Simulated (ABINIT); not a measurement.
# Calculated records

```cif
data_insbse3
_symmetry_space_group_name_H-M 'Pm-3m'
_symmetry_Int_Tables_number 221
_cell_length_a 5.2138
_cell_length_b 5.2138
_cell_length_c 5.2138
_cell_angle_alpha 90.000
_cell_angle_beta 90.000
_cell_angle_gamma 90.000
_cell_volume 141.73
loop_
_atom_site_label
_atom_site_type_symbol
_atom_site_symmetry_multiplicity
_atom_site_Wyckoff_symbol
_atom_site_fract_x
_atom_site_fract_y
_atom_site_fract_z
_atom_site_occupancy
In1 In 1 a 0.00000 0.00000 0.00000 1
Sb1 Sb 1 b 0.50000 0.50000 0.50000 1
Se1 Se 3 c 0.50000 0.50000 0.00000 1
_calc_subject 'InSbSe3 (Pm-3m): zone-centre phonons'
_calc_method 'DFT LDA, scalar-relativistic, plane waves, HGH norm-conserving pseudopotentials'
_calc_program 'ABINIT 10.8.3'
_calc_settings_of_one_run 'cutoff 20 Ha, 4×4×4 k-mesh, nonlocal form Legendre, methfessel-paxton occupations, smearing width 0.01 Ha, q point (0, 0, 0), tolvrs 1.00e-10'
_calc_notes 'The structure was built from a prototype and need not be the compound’s stable phase. The program’s warnings: Pseudopotential file pspxc: 1, not equal TO input ixc: 7 
. These are harmonic frequencies at zero temperature: anharmonic shifts and linewidths and thermal expansion are left out. Spin-orbit coupling is left out, which can matter for the heavy elements here. The HGH files keep few electrons and have no core correction, which is cheap but rough for In and Sb. In a metal the frequencies hang on the k mesh and the smearing, most of all near Kohn anomalies.'
_calc_space_group_after_relaxation 'Pm-3m'
_calc_volume_per_atom '28.3 Å³'
_calc_highest_optical_zone_centre_mode_no_lo_to_term '156.9 cm⁻¹'
_calc_lowest_optical_zone_centre_mode '-100.7 cm⁻¹'
_calc_imaginary_optical_modes_at_the_zone_centre_no_q_mesh_in_this_session 'yes'
```

Measured cost of this study's runs, whether or not they are used above (ABINIT, LDA, InSbSe3, 5 atoms, k-mesh 4×4×4), on shared hosts:

| run | cutoff | hardware | runs | wall time |
| --- | --- | --- | --- | --- |
| single point | 20 Ha | 4 MPI ranks of Arm Neoverse V1 | 2 | 7.8 to 12 s each |
| relax cell and atoms | 21 Ha | 4 MPI ranks of Arm Neoverse V1 | 1 | 46 s |
| relax cell and atoms | 26 Ha | 4 MPI ranks of Arm Neoverse V1 | 1 | 50 s |
| zone-centre linear response | 20 Ha | 4 MPI ranks of Arm Neoverse V1 | 1 | 75 s |
| zone-centre analysis | 20 Ha | 1 thread of Arm Neoverse V1 | 2 | 0.49 to 0.51 s each |

Each time is that of one step. Some steps read the files of earlier runs, which need not all be listed here.

[Host names and launcher messages were left out of these logs when they were recorded.]

[Logs are printed without paths, hosts, clocks, repeated set-up lines and the standing remarks that a program may print on its own settings, such as how far it seeks lower states.]

[Hosts, paths, dates, database ids (printed as entryN), source tags and the programs' standing remarks are cut or masked in the printed files.]
